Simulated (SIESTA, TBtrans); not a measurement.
**Green-function transport: 13 atomic layers of AlAs(001), As-terminated, between Pt(100) leads (relaxed at zero bias, lead layers held)**

Aim: how much does the transmission of 13 atomic layers of AlAs(001), As-terminated, between Pt(100) leads (relaxed at zero bias, lead layers held) hang on the level of theory, and what does each level cost? The current runs along the third cell vector; the first and last atoms are layers of the leads.

Main program and level: SIESTA 5.4.2 and TBtrans 5.4.2; PBE, numerical atomic orbitals (DZP), PseudoDojo norm-conserving files converted to PSML; other levels are named step by step, in the first sound run; inputs show where later runs differ.

### 1. The starting structure

The cell holds 39 atoms: 26 Pt, 7 As and 6 Al. Cell: a = 3.970 Å, b = 3.970 Å, c = 44.773 Å, α = 90.0°, β = 90.0°, γ = 90.0°. Regions: left electrode layer, 8 atoms (8 Pt); scattering region, 23 atoms (10 Pt, 7 As and 6 Al); right electrode layer, 8 atoms (8 Pt). The structure's axis is c.

### 2. Relaxation with the leads held

The cell was put together by a script, and a conductance hangs on how the channel binds, so the channel relaxes first, in a cell of fixed length. The input lists the atoms that are held; the electrode layers are among them, since they must match the electrode run.

RELAX.fdf reads:

```
SystemLabel RELAX
NumberOfAtoms 39
NumberOfSpecies 3
%block ChemicalSpeciesLabel
  1 78 Pt
  2 33 As
  3 13 Al
%endblock ChemicalSpeciesLabel
LatticeConstant 1.0 Ang
%block LatticeVectors
  3.970000 0.000000 0.000000
  0.000000 3.970000 0.000000
  0.000000 0.000000 44.772653
%endblock LatticeVectors
AtomicCoordinatesFormat Ang
%block AtomicCoordinatesAndAtomicSpecies
  0.000000 0.000000 0.992500 1
  1.985000 1.985000 0.992500 1
  1.985000 0.000000 2.977500 1
  0.000000 1.985000 2.977500 1
  0.000000 0.000000 4.962500 1
  1.985000 1.985000 4.962500 1
  1.985000 0.000000 6.947500 1
  0.000000 1.985000 6.947500 1
  0.000000 0.000000 8.932500 1
  1.985000 1.985000 8.932500 1
  1.985000 0.000000 10.917500 1
  0.000000 1.985000 10.917500 1
  0.000000 0.000000 12.642804 2
  1.985000 0.000000 14.101308 3
  1.985000 1.985000 15.559812 2
  0.000000 1.985000 17.018316 3
  0.000000 0.000000 18.476819 2
  1.985000 0.000000 19.935323 3
  1.985000 1.985000 21.393827 2
  0.000000 1.985000 22.852330 3
  0.000000 0.000000 24.310834 2
  1.985000 0.000000 25.769338 3
  1.985000 1.985000 27.227842 2
  0.000000 1.985000 28.686345 3
  0.000000 0.000000 30.144849 2
  1.985000 0.000000 31.870153 1
  0.000000 1.985000 31.870153 1
  0.000000 0.000000 33.855153 1
  1.985000 1.985000 33.855153 1
  1.985000 0.000000 35.840153 1
  0.000000 1.985000 35.840153 1
  0.000000 0.000000 37.825153 1
  1.985000 1.985000 37.825153 1
  1.985000 0.000000 39.810153 1
  0.000000 1.985000 39.810153 1
  0.000000 0.000000 41.795153 1
  1.985000 1.985000 41.795153 1
  1.985000 0.000000 43.780153 1
  0.000000 1.985000 43.780153 1
%endblock AtomicCoordinatesAndAtomicSpecies
XC.Functional GGA
XC.Authors PBE
PAO.BasisSize DZP
PAO.EnergyShift 0.01 Ry
PAO.SplitNorm 0.15
Mesh.Cutoff 200 Ry
ElectronicTemperature 1200 K
Spin non-polarized
MaxSCFIterations 100
SCF.MustConverge false
SCF.DM.Tolerance 0.001
SCF.H.Tolerance 0.01 eV
SCF.Mixer.Method Pulay
SCF.Mixer.Weight 0.1
SCF.Mixer.History 8
WriteMullikenPop 1
%block kgrid.MonkhorstPack
  4 0 0 0.0
  0 4 0 0.0
  0 0 1 0.0
%endblock kgrid.MonkhorstPack
Diag.ParallelOverK true
MD.TypeOfRun Broyden
MD.Steps 14
MD.MaxForceTol 0.1 eV/Ang
MD.MaxDispl 0.15 Ang
Geometry.Must.Converge false
WriteForces true
WriteMDXmol true
%block Geometry.Constraints
  atom [1 -- 8]
  atom [32 -- 39]
%endblock Geometry.Constraints
```

On the command line:

```sh
OMP_NUM_THREADS=1 mpirun -n 4 siesta RELAX.fdf > relax.out
```

Log:

```text
[set-up: chosen lines alone; mixer, timer, moment and ruler lines and repeats of a warning are left out throughout]
                           *  WELCOME TO SIESTA  *
reinit: Reading from file RELAX.fdf
reinit: System Label: RELAX
Semicore shell(s) with  8 electrons included in the valence for Pt
Semicore shell(s) with 10 electrons included in the valence for As
%block PAO.Basis                 # Define Basis set
# WARNING: This information might be incomplete!
Pt                    5                    # Species label, number of l-shells
 n=5   0   1                         # n, l, Nzeta
   2.496
   1.000
 n=6   0   2                         # n, l, Nzeta
   6.393      4.658
   1.000      1.000
 n=5   1   1                         # n, l, Nzeta
   2.949
   1.000
 n=6   1   1                         # n, l, Nzeta
   6.393
   1.000
 n=5   2   2                         # n, l, Nzeta
   4.859      3.270
   1.000      1.000
As                    4                    # Species label, number of l-shells
 n=4   0   2                         # n, l, Nzeta
   4.878      3.442
   1.000      1.000
 n=4   1   2                         # n, l, Nzeta
   6.330      4.543
   1.000      1.000
 n=3   2   1                         # n, l, Nzeta
   2.547
   1.000
 n=4   2   1                         # n, l, Nzeta
   6.330
   1.000
Al                    2                    # Species label, number of l-shells
 n=3   0   2                         # n, l, Nzeta
   6.130      4.449
   1.000      1.000
 n=3   1   2 P   1                   # n, l, Nzeta, Polarization, NzetaPol
   7.969      5.883
   1.000      1.000
%endblock PAO.Basis
siesta: System type = bulk
initatomlists: Number of atoms, orbitals, and projectors:     39   698  1066
redata: Spin configuration                          = none
redata: Mesh Cutoff                                 =   200.0000 Ry
redata: Max. number of SCF Iter                     =      100
Total number of electrons:   591.000000
siesta: k-grid: Number of k-points = 11
  [ 1 -- 8 ]
  [ 32 -- 39 ]
                        Begin Broyden opt. move =      0
Attempting to read DM from file... Failed...
InitMesh: MESH = 36 x 36 x 384 = 497664
InitMesh: Mesh cutoff (required, used) =   200.000   203.301 Ry
[...]
iscf     Eharris(eV)        E_KS(eV)     FreeEng(eV)     dDmax    Ef(eV) dHmax(eV)
   scf:    1   -87577.570495  -104493.250266  -104494.843878  1.006846 -0.073597654.484504
   scf:    2  2408407.402055   679258.810640   679258.193825 90.411899-18.483793**********
   scf:    3   -73284.003397   -92225.650445   -92226.466452 90.872428 -1.571723720.114636
   scf:    4   -87199.749261   -99988.448761   -99988.967384 15.230747 -2.660834863.692713
   scf:    5  -116339.721182  -110191.075257  -110192.257751  0.282091 -2.642686383.306376
   scf:    6  -111646.414606  -112731.516841  -112732.915922  0.348384 -1.885726102.696806
   scf:    7  -112772.852726  -112817.182521  -112818.601809  0.090992 -1.876963 82.319215
   scf:    8  -110664.266734  -112329.132574  -112330.430250  0.421950 -2.355584189.005250
   scf:    9  -112916.446981  -112663.032414  -112664.420116  0.121490 -2.342742127.651559
   scf:   10  -111226.502576  -112566.355777  -112567.739963  0.325367 -1.968367153.186990
   scf:   11  -112841.060473  -112930.730784  -112932.225949  0.254836 -2.463225 19.398313
   scf:   12  -112929.706903  -112936.925316  -112938.444900  0.087509 -2.594080 14.727541
[... 116 or more further cycles, with the geometry moves between them ...]
   scf:    3  -122031.592996  -112819.263360  -112820.718150 21.133304 -2.827126 80.432944
   scf:    4  -112933.501437  -112936.617338  -112938.141341  0.106074 -2.752901 17.536725
   scf:    5  -112935.824168  -112940.147792  -112941.675169  0.024810 -2.761815  8.278740
   scf:    6  -112941.278526  -112941.208719  -112942.737924  0.012912 -2.762110  3.620458
   scf:    7  -112941.564157  -112941.477772  -112943.007337  0.004651 -2.762065  1.343790
   scf:    8  -112941.471477  -112941.476429  -112943.005764  0.001092 -2.760968  1.438269
   scf:    9  -112941.510385  -112941.497006  -112943.026430  0.000958 -2.760116  0.771842
   scf:   10  -112941.504531  -112941.501357  -112943.031111  0.000487 -2.758779  0.507577
   scf:   11  -112941.504675  -112941.503974  -112943.034122  0.000622 -2.754459  0.199238
   scf:   12  -112941.504171  -112941.504446  -112943.034695  0.000349 -2.754232  0.031066
   scf:   13  -112941.504537  -112941.504499  -112943.034691  0.000087 -2.754358  0.038592
   scf:   14  -112941.504454  -112941.504485  -112943.034711  0.000074 -2.754231  0.008432
SCF Convergence by DM+H criterion
max |DM_out - DM_in|         :     0.0000741832
max |H_out - H_in|      (eV) :     0.0084317995
SCF cycle converged after 14 iterations
[...]
siesta: E_KS(eV) =          -112941.5045
[...]
Max    0.090181    constrained
[...]
outcoor: Relaxed atomic coordinates (Ang):
[...]
siesta: Final energy (eV):
siesta:  Band Struct. =  -18633.650581
siesta:       Kinetic =   41019.359906
siesta:       Hartree =  384196.904436
siesta:         Edftu =       0.000000
siesta:       Eso     =       0.000000
siesta:    Ext. field =       0.000000
siesta:         Exch. =  -20236.171663
siesta:         Corr. =   -1274.656346
siesta:     Bulk bias =       0.000000
siesta:   Exch.-corr. =  -21510.828009
siesta:  Ion-electron = -812762.256973
siesta:       Ion-ion =  296115.316155
siesta:       Ekinion =       0.000000
siesta: D3 dispersion =       0.000000
siesta:         Total = -112941.504485
siesta:         Fermi =      -2.754231
[...]
WARNING: BASIS_ENTHALPY and BASIS_HARRIS_ENTHALPY files are deprecated. They will be removed in future releases.
[...]
Job completed
Job completed
```

It took 10 min on 4 MPI ranks of Arm Neoverse V2, shared host; peak memory 1.4 GiB.

Relaxation path:

| step | energy less that of the first step (eV) |
| --- | --- |
| 1 | 0.0000 |
| 2 | -0.0900 |
| 3 | -0.1930 |
| 4 | -0.2163 |
| 5 | -0.2165 |

The atoms that moved most (Å):

| atom | dx | dy | dz | length |
| --- | --- | --- | --- | --- |
| Pt12 | 0.000 | 0.000 | 0.104 | 0.104 |
| Pt26 | 0.000 | 0.000 | -0.102 | 0.102 |
| Pt27 | 0.000 | 0.000 | 0.056 | 0.056 |
| Pt11 | 0.000 | 0.000 | -0.054 | 0.054 |
| Pt29 | 0.000 | 0.000 | 0.038 | 0.038 |
| As25 | 0.000 | 0.000 | 0.033 | 0.033 |
| As13 | 0.000 | 0.000 | -0.032 | 0.032 |
| Pt10 | 0.000 | 0.000 | -0.031 | 0.031 |

Final coordinates:

```cif
data_structure
_symmetry_space_group_name_H-M 'P 1'
_symmetry_Int_Tables_number 1
_cell_length_a 3.9700
_cell_length_b 3.9700
_cell_length_c 44.7727
_cell_angle_alpha 90.000
_cell_angle_beta 90.000
_cell_angle_gamma 90.000
_cell_volume 705.66
loop_
_atom_site_label
_atom_site_type_symbol
_atom_site_fract_x
_atom_site_fract_y
_atom_site_fract_z
_atom_site_occupancy
Pt1 Pt 0.00000 0.00000 0.02217 1
Pt2 Pt 0.50000 0.50000 0.02217 1
Pt3 Pt 0.50000 0.00000 0.06650 1
Pt4 Pt 0.00000 0.50000 0.06650 1
Pt5 Pt 0.00000 0.00000 0.11084 1
Pt6 Pt 0.50000 0.50000 0.11084 1
Pt7 Pt 0.50000 0.00000 0.15517 1
Pt8 Pt 0.00000 0.50000 0.15517 1
Pt9 Pt 0.00000 0.00000 0.20006 1
Pt10 Pt 0.50000 0.50000 0.19881 1
Pt11 Pt 0.50000 0.00000 0.24264 1
Pt12 Pt 0.00000 0.50000 0.24616 1
As13 As 0.00000 0.00000 0.28165 1
Al14 Al 0.50000 0.00000 0.31475 1
As15 As 0.50000 0.50000 0.34728 1
Al16 Al 0.00000 0.50000 0.38007 1
As17 As 0.00000 0.00000 0.41269 1
Al18 Al 0.50000 0.00000 0.44528 1
As19 As 0.50000 0.50000 0.47784 1
Al20 Al 0.00000 0.50000 0.51040 1
As21 As 0.00000 0.00000 0.54299 1
Al22 Al 0.50000 0.00000 0.57560 1
As23 As 0.50000 0.50000 0.60840 1
Al24 Al 0.00000 0.50000 0.64093 1
As25 As 0.00000 0.00000 0.67402 1
Pt26 Pt 0.50000 0.00000 0.70954 1
Pt27 Pt 0.00000 0.50000 0.71308 1
Pt28 Pt 0.00000 0.00000 0.75574 1
Pt29 Pt 0.50000 0.50000 0.75700 1
Pt30 Pt 0.50000 0.00000 0.80091 1
Pt31 Pt 0.00000 0.50000 0.80048 1
Pt32 Pt 0.00000 0.00000 0.84483 1
Pt33 Pt 0.50000 0.50000 0.84483 1
Pt34 Pt 0.50000 0.00000 0.88916 1
Pt35 Pt 0.00000 0.50000 0.88916 1
Pt36 Pt 0.00000 0.00000 0.93350 1
Pt37 Pt 0.50000 0.50000 0.93350 1
Pt38 Pt 0.50000 0.00000 0.97783 1
Pt39 Pt 0.00000 0.50000 0.97783 1
```

Numbers from this step:

```
free energy                            : -112943.0347 eV
Fermi energy                           : -2.754 eV
orbitals                               : 698
largest force component on a free atom : 0.09018 eV/Å
geometry steps                         : 6
```

The path lists 5 of the run's 6 geometries; the energy of the last one is missing from the table. From the first geometry to the last the energy changes by -0.220 eV.

### 3. Bulk run of the lead

This step: PBE, numerical atomic orbitals (DZP), PseudoDojo norm-conserving files converted to PSML; periodic bulk run (SIESTA 5.4.2).

System of this step: principal layer of the lead. The cell holds 8 atoms: 8 Pt. Cell: a = 3.970 Å, b = 3.970 Å, c = 7.940 Å, α = 90.0°, β = 90.0°, γ = 90.0°. The structure's axis is c.

First the electrode alone: a periodic run of one principal layer, saved for the self-energies. Its Fermi level is the reference for all that follows.

ELEC.fdf reads:

```
SystemLabel ELEC
NumberOfAtoms 8
NumberOfSpecies 3
%block ChemicalSpeciesLabel
  1 78 Pt
  2 33 As
  3 13 Al
%endblock ChemicalSpeciesLabel
LatticeConstant 1.0 Ang
%block LatticeVectors
  3.970000 0.000000 0.000000
  0.000000 3.970000 0.000000
  0.000000 0.000000 7.940000
%endblock LatticeVectors
AtomicCoordinatesFormat Ang
%block AtomicCoordinatesAndAtomicSpecies
  0.000000 0.000000 0.992500 1
  1.985000 1.985000 0.992500 1
  1.985000 0.000000 2.977500 1
  0.000000 1.985000 2.977500 1
  0.000000 0.000000 4.962500 1
  1.985000 1.985000 4.962500 1
  1.985000 0.000000 6.947500 1
  0.000000 1.985000 6.947500 1
%endblock AtomicCoordinatesAndAtomicSpecies
XC.Functional GGA
XC.Authors PBE
PAO.BasisSize DZP
PAO.EnergyShift 0.01 Ry
PAO.SplitNorm 0.15
Mesh.Cutoff 300 Ry
ElectronicTemperature 300 K
Spin non-polarized
MaxSCFIterations 200
SCF.MustConverge true
SCF.DM.Tolerance 0.0001
SCF.H.Tolerance 0.001 eV
SCF.Mixer.Method Pulay
SCF.Mixer.Weight 0.05
SCF.Mixer.History 10
WriteMullikenPop 1
%block kgrid.MonkhorstPack
  8 0 0 0.0
  0 8 0 0.0
  0 0 12 0.0
%endblock kgrid.MonkhorstPack
Diag.ParallelOverK true
TS.HS.Save true
TS.DE.Save true
```

On the command line:

```sh
OMP_NUM_THREADS=1 mpirun -n 4 siesta ELEC.fdf > periodic.lead.out
```

Log:

```text
[set-up: chosen lines alone; mixer, timer, moment and ruler lines and repeats of a warning are left out throughout]
                           *  WELCOME TO SIESTA  *
reinit: Reading from file ELEC.fdf
reinit: System Label: ELEC
Semicore shell(s) with  8 electrons included in the valence for Pt
Semicore shell(s) with 10 electrons included in the valence for As
%block PAO.Basis                 # Define Basis set
# WARNING: This information might be incomplete!
Pt                    5                    # Species label, number of l-shells
 n=5   0   1                         # n, l, Nzeta
   2.496
   1.000
 n=6   0   2                         # n, l, Nzeta
   6.393      4.658
   1.000      1.000
 n=5   1   1                         # n, l, Nzeta
   2.949
   1.000
 n=6   1   1                         # n, l, Nzeta
   6.393
   1.000
 n=5   2   2                         # n, l, Nzeta
   4.859      3.270
   1.000      1.000
As                    4                    # Species label, number of l-shells
 n=4   0   2                         # n, l, Nzeta
   4.878      3.442
   1.000      1.000
 n=4   1   2                         # n, l, Nzeta
   6.330      4.543
   1.000      1.000
 n=3   2   1                         # n, l, Nzeta
   2.547
   1.000
 n=4   2   1                         # n, l, Nzeta
   6.330
   1.000
Al                    2                    # Species label, number of l-shells
 n=3   0   2                         # n, l, Nzeta
   6.130      4.449
   1.000      1.000
 n=3   1   2 P   1                   # n, l, Nzeta, Polarization, NzetaPol
   7.969      5.883
   1.000      1.000
%endblock PAO.Basis
siesta: System type = bulk
initatomlists: Number of atoms, orbitals, and projectors:      8   152   256
redata: Spin configuration                          = none
redata: Mesh Cutoff                                 =   300.0000 Ry
redata: Max. number of SCF Iter                     =      200
Total number of electrons:   144.000000
siesta: k-grid: Number of k-points = 424
Attempting to read DM from file... Failed...
InitMesh: MESH = 48 x 48 x 90 = 207360
InitMesh: Mesh cutoff (required, used) =   300.000   355.096 Ry
[...]
iscf     Eharris(eV)        E_KS(eV)     FreeEng(eV)     dDmax    Ef(eV) dHmax(eV)
   scf:    1   -28371.127373   -28402.120645   -28402.149347  1.024533  0.466691  9.488851
   scf:    2   -28409.007988   -28405.614736   -28405.644278  0.077536  0.211273  8.510720
   scf:    3   -28426.274392   -28419.865586   -28419.902505  0.588561 -2.044163  0.101860
   scf:    4   -28419.871325   -28419.872344   -28419.909075  0.014690 -1.982768  0.155258
   scf:    5   -28419.874592   -28419.873744   -28419.911260  0.011533 -2.054573  0.011317
   scf:    6   -28419.873745   -28419.873745   -28419.911264  0.000118 -2.055221  0.009503
   scf:    7   -28419.873738   -28419.873744   -28419.911273  0.000676 -2.060501  0.000355
mix: Pulay -- inversion failed, > SVD [rank/size] 3 / 6
   scf:    8   -28419.873744   -28419.873744   -28419.911273  0.000019 -2.060435  0.000077
SCF Convergence by DM+H criterion
max |DM_out - DM_in|         :     0.0000192685
max |H_out - H_in|      (eV) :     0.0000774603
SCF cycle converged after 8 iterations
[...]
siesta: E_KS(eV) =           -28419.8737
[...]
Max    0.005025    constrained
[...]
siesta: Final energy (eV):
siesta:  Band Struct. =   -4672.665857
siesta:       Kinetic =    8100.713363
siesta:       Hartree =    4254.473955
siesta:         Edftu =       0.000000
siesta:       Eso     =       0.000000
siesta:    Ext. field =       0.000000
siesta:         Exch. =   -4855.865259
siesta:         Corr. =    -313.940213
siesta:     Bulk bias =       0.000000
siesta:   Exch.-corr. =   -5169.805471
siesta:  Ion-electron =  -17576.542011
siesta:       Ion-ion =  -18028.713579
siesta:       Ekinion =       0.000000
siesta: D3 dispersion =       0.000000
siesta:         Total =  -28419.873744
siesta:         Fermi =      -2.060435
[...]
WARNING: BASIS_ENTHALPY and BASIS_HARRIS_ENTHALPY files are deprecated. They will be removed in future releases.
[...]
Mulliken Atomic Populations:
Atom #   charge [q] valence [e]  Species
     1     0.000000   18.000000  Pt
     2    -0.000000   18.000000  Pt
     3     0.000000   18.000000  Pt
     4    -0.000000   18.000000  Pt
     5     0.000000   18.000000  Pt
     6    -0.000000   18.000000  Pt
     7     0.000000   18.000000  Pt
     8    -0.000000   18.000000  Pt
--------------------
 Total     0.000000
[...]
Job completed
Job completed
```

It took 21 s on 4 MPI ranks; peak memory 0.83 GiB.

Numbers from this step:

| Property | Result |
| --- | --- |
| free energy | -28419.9113 eV |
| Fermi energy | -2.060 eV |
| orbitals | 152 |
| largest coupling past the next principal layer | 0 eV |

SIESTA lists orbital radii in bohr. The longest on the lead's atoms, 6.39 bohr, is 3.38 Å, so two such orbitals overlap up to 6.77 Å; the nearest atoms of layers two apart are 10.12 Å apart. The projectors of the pseudopotentials let the Hamiltonian reach a little farther than the overlap.

A principal layer may touch only the next one. The stored Hamiltonian has no element past the next layer.

(Part 1 of 3 ends here.)

[Logs are printed without paths, hosts, clocks, repeated set-up lines and the standing remarks that a program may print on its own settings, such as how far it seeks lower states.]

[Hosts, paths, dates, database ids (printed as entryN), source tags and the programs' standing remarks are cut or masked in the printed files.]

[The hand estimate by Mott's formula is printed only where it lies within 25 % of the full integral.]
